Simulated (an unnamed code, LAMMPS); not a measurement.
# Glassy 62P2O5-14Al2O3-24BaO (mol %) (160 atoms): a short ab initio trajectory, part 3 of 3

Wanted: a short trajectory of glassy 62P2O5-14Al2O3-24BaO (mol %) (160 atoms) with its pair distributions.

unnamed code; Kohn-Sham DFT, PBE, PAW (set soft_2), plane waves.

The cell: 36 P, 8 Al, 7 Ba and 109 O. The quench rate of 100 K/ps is many orders above laboratory rates. The starting topology of bonds comes from the classical model. Only the Γ point is sampled, in a cell whose shortest periodic width is 13 Å. No spin–orbit coupling is included.

So far, density (g/cm³): step 4 (local order late in the run) 2.89.

## Step 5: Single point at the last frame (continued)

States in the cell by windows of 1 eV, zero at the Fermi level; the larger projections on atomic orbitals stand beside the total:

| from (eV) | to (eV) | total | O p | P p | O s |
| --- | --- | --- | --- | --- | --- |
| -10 | -9 | 25.2 | 17.7 | 3.0 | 1.7 |
| -9 | -8 | 39.4 | 28.4 | 4.4 | 3.6 |
| -8 | -7 | 59.4 | 46.0 | 5.2 | 5.0 |
| -7 | -6 | 81.8 | 67.1 | 5.8 | 5.2 |
| -6 | -5 | 94.9 | 83.9 | 3.7 | 3.3 |
| -5 | -4 | 96.5 | 87.9 | 3.0 | 1.9 |
| -4 | -3 | 93.4 | 87.3 | 2.3 | 0.9 |
| -3 | -2 | 66.4 | 62.9 | 1.4 | 0.4 |
| -2 | -1 | 13.2 | 12.7 | 0.2 | 0.0 |
| -1 | 1 | 0.0 | 0.0 | 0.0 | 0.0 |
| 1 | 2 | 3.3 | 0.5 | 0.5 | 0.7 |
| 2 | 3 | 10.2 | 1.4 | 1.5 | 1.5 |
| 3 | 4 | 35.9 | 3.3 | 5.4 | 3.5 |
| 4 | 5 | 58.3 | 5.9 | 11.3 | 4.6 |

Between -26 and -10 eV lie 344 more states.

The levels nearest the highest filled one (over half full), pooled over k-points and spins:

| level less the highest filled one (eV) | occupation |
| --- | --- |
| -0.707 | 2 |
| -0.688 | 2 |
| -0.586 | 2 |
| -0.528 | 2 |
| -0.428 | 2 |
| 0 | 2 |
| 2.36 | 0 |
| 3.12 | 0 |
| 3.60 | 0 |
| 3.74 | 0 |
| 3.90 | 0 |
| 4.00 | 0 |

Electrostatic potential energy in the ac plane at fractional y = 0.117, with atoms of P and Al and Ba and O within 0.2 Å of it. With pseudopotentials it is smooth inside the atoms' cores, unlike the true potential.

Values in eV, 13 rows by 16 columns, each cell a mean:
```
  8   8   8   9   9   9  10   6 -20 -29   0   9  10  10  10   9
  2  -6   1   7   7   6   5  -3 -11 -14  -5   1  -1   4   8   8
 -7 -28 -14   5   2 -11 -23 -12   5   8   6  -9  -7  -3   8   7
  4  -4   1   8   8  -2 -24 -14   8  10   8   0  -4   4   9   9
 10  10  10  10  10   9   4  -1  10  10  10   8   7   9  10  10
 10   8   4   6   9  10  10  10   8   7   8   7   6  -2   7  10
  1   3   0 -27  -8  10  10   7  -6 -16   2   8   8  -9  -3  -2
 -2   8   9   4   8  10   9   7  -8 -19   2   9   9   6  -9  -7
 -5   6  10  10  10  10  10   9   8   5   7   7   7   7   0  -3
-11  -3   7  10  10   9   8   9   8   6  -5 -13  -1   6   8   8
 -3 -19   1   9  10   8   6   7   6   1 -26 -32 -14   5   8   7
  3  -5   6  10  10  10   9   8   8   5  -7 -14   0   8   9   8
  8   8   9  10  10  10  10   9   5   4   6   7   9  10  10   9
```
Columns run along a (13.2 Å; values clipped at the 3rd and 97th percentile), rows up along c (13.2 Å). Atoms in or near the plane, at fractional coordinates: P at (0.57, 0.93), Al at (0.95, 0.41), Al at (0.76, 0.79), Ba at (0.70, 0.18), O at (0.23, 0.49).

Valence density in the ac plane at fractional y = 0.117, with atoms of P and Al and Ba and O within 0.2 Å of it. It is the smooth field of the valence electrons, not physical close to the nuclei.

Values in e/Å³, 13 rows by 16 columns, each cell a mean:
```
0.0 0.0 0.0 0.0 0.1 0.2 0.1 0.1 0.4 0.5 0.3 0.1 0.0 0.1 0.1 0.0
0.1 0.4 0.2 0.1 0.2 0.2 0.2 1.0 0.8 0.5 1.2 0.6 0.2 0.5 0.2 0.0
0.5 1.3 0.8 0.1 0.6 1.2 0.5 0.7 0.3 0.1 0.2 0.2 0.1 0.2 0.1 0.0
0.2 0.4 0.2 0.0 0.1 0.3 0.9 1.1 0.1 0.0 0.0 0.1 0.2 0.2 0.1 0.1
0.2 0.1 0.1 0.0 0.0 0.1 0.6 1.0 0.1 0.0 0.0 0.1 0.2 0.1 0.0 0.1
0.1 0.1 0.2 0.4 0.2 0.0 0.0 0.0 0.0 0.1 0.2 0.1 0.2 1.1 0.4 0.0
0.8 0.6 0.6 4.1 1.8 0.1 0.0 0.1 0.4 0.5 0.4 0.1 0.2 1.7 0.7 0.2
0.3 0.2 0.1 0.6 0.3 0.0 0.0 0.1 0.4 0.6 0.2 0.0 0.0 0.1 0.1 0.1
1.1 0.4 0.0 0.0 0.0 0.0 0.0 0.0 0.1 0.6 0.3 0.0 0.0 0.0 0.1 0.2
1.7 0.8 0.1 0.0 0.0 0.3 0.3 0.0 0.0 0.1 0.5 0.7 0.2 0.0 0.0 0.2
0.5 0.9 0.2 0.1 0.0 0.4 0.5 0.1 0.0 0.1 1.1 0.9 0.7 0.0 0.0 0.0
0.5 1.0 0.1 0.0 0.0 0.0 0.0 0.0 0.0 0.1 0.4 0.7 0.2 0.0 0.0 0.0
0.0 0.1 0.0 0.0 0.1 0.2 0.1 0.1 0.3 0.3 0.1 0.0 0.0 0.1 0.0 0.0
```
Columns run along a (13.2 Å), rows up along c (13.2 Å). Atoms in or near the plane, at fractional coordinates: P at (0.57, 0.93), Al at (0.95, 0.41), Al at (0.76, 0.79), Ba at (0.70, 0.18), O at (0.23, 0.49).

Mean Löwdin charges: Al +1.39, Ba +1.82, O -0.80, P +2.19 e (they miss 1.7 % of the electrons, so they add up to more than the cell's charge).

Local excerpt of 10 atoms (numbers count through the whole input) about Ba48, one of the 7 Ba atoms; x, y, z are measured from there.

| atom | x | y | z | distance (Å) | bonds | Löwdin charge (e) | Fx | Fy | Fz (eV/Å) |
| --- | --- | --- | --- | --- | --- | --- | --- | --- | --- |
| Ba48 | 0.00 | 0.00 | 0.00 | 0.00 | 5 | 1.82 | 0.59 | -0.04 | -0.54 |
| O52 | -1.31 | -0.91 | 2.07 | 2.61 | 3 | -0.93 | 0.23 | 0.58 | 0.29 |
| O85 | -0.85 | 2.29 | 0.93 | 2.61 | 3 | -0.99 | -0.20 | 0.49 | 0.74 |
| O106 | 1.11 | -1.82 | -1.83 | 2.81 | 2 | -0.89 | -1.30 | -0.12 | 1.54 |
| O73 | 2.01 | 1.13 | -1.79 | 2.92 | 2 | -0.89 | -2.18 | -1.43 | 0.65 |
| O119 | -2.05 | -1.12 | -2.10 | 3.15 | 4 | -0.96 | -0.29 | -2.77 | 1.93 |
| O53 | -1.23 | -3.22 | -0.27 | 3.46 | 3 | -0.94 | -0.72 | 1.59 | -0.26 |
| O122 | 2.44 | -1.43 | 2.01 | 3.47 | 2 | -0.79 | -0.83 | 1.06 | -1.01 |
| O78 | 1.19 | -3.24 | 0.71 | 3.52 | 2 | -0.73 | -0.46 | -0.09 | -0.10 |
| O61 | -1.71 | 1.15 | -2.88 | 3.54 | 2 | -0.93 | -0.07 | -0.84 | -0.85 |

The column of bonds counts only the pairs O-P within 2.11 Å, O-Al within 2.49 Å, O-Ba within 3.33 Å; other neighbours, such as metal atoms beside each other in a compound, aren't counted, and periodic images can show an atom twice.

## Step 6: What came out

```yaml
mean_temperature_second_half: 541.7 K
temperature_swing_second_half: 27.25 K
slope_of_the_conserved_energy_against_time_by_least_squares: -0.4458 meV/atom/ps
free_energy_per_atom: -844.2963 eV/atom
pressure: 1.173 GPa
r_m_s_force_component: 1.144 eV/Å
spacing_of_highest_filled_and_lowest_empty_level: 2.362 eV
wall_time_of_the_2_dft_runs: 28 min
```

Over the second half of 63 fs the temperature averages 542 K with swings of 27 K r.m.s. The conserved energy stays within 0.14 meV/atom, peak to peak. The mean temperature of 542 K lies well off the 300 K of the input, so the thermostat hasn't yet brought the run to equilibrium. The count of bonds goes from 225 in the first frame to 224 in the last, by one set of cutoffs: 3 pairs passed out of them and 2 came within. The run spans 0.06 ps, too short for its means to be equilibrium values. By these cutoffs 50 % of Al atoms have 4 and as many 5, 75 % of O atoms have 2 and all P atoms have 4 bonded neighbours. 65 % of the oxygens bridge two formers (P and Al) and 35 % are non-bridging.

Between filled and empty levels lie 2.36 eV (at Γ alone); a semilocal functional tends to put such gaps too low. In a disordered cell it changes from sample to sample, and tail or defect levels can set it.

What to keep in mind: The starting topology of bonds comes from the classical model; in DFT 3 of its 225 bonded pairs passed out of the cutoffs and 2 came within them. The pressure of a single frame lacks the kinetic term, about 0.52 GPa here.

Measured cost of this study's runs, whether or not they are used above (Ba7Al8P36O109, 160 atoms), on shared hosts:

| program | run | level | k-mesh | cutoff | hardware | wall time |
| --- | --- | --- | --- | --- | --- | --- |
| unnamed code | dynamics of 63 steps | PBE | 1×1×1 | 420 eV | 4 threads of Arm Neoverse V2 | 27 min |
| unnamed code | SCF and DOS | PBE | 1×1×1 | 420 eV | 4 threads of Arm Neoverse V2 | 77 s |

[Logs are printed without paths, hosts, clocks, repeated set-up lines and the standing remarks that a program may print on its own settings, such as how far it seeks lower states.]

[Hosts, paths, dates, database ids (printed as entryN), source tags and the programs' standing remarks are cut or masked in the printed files.]
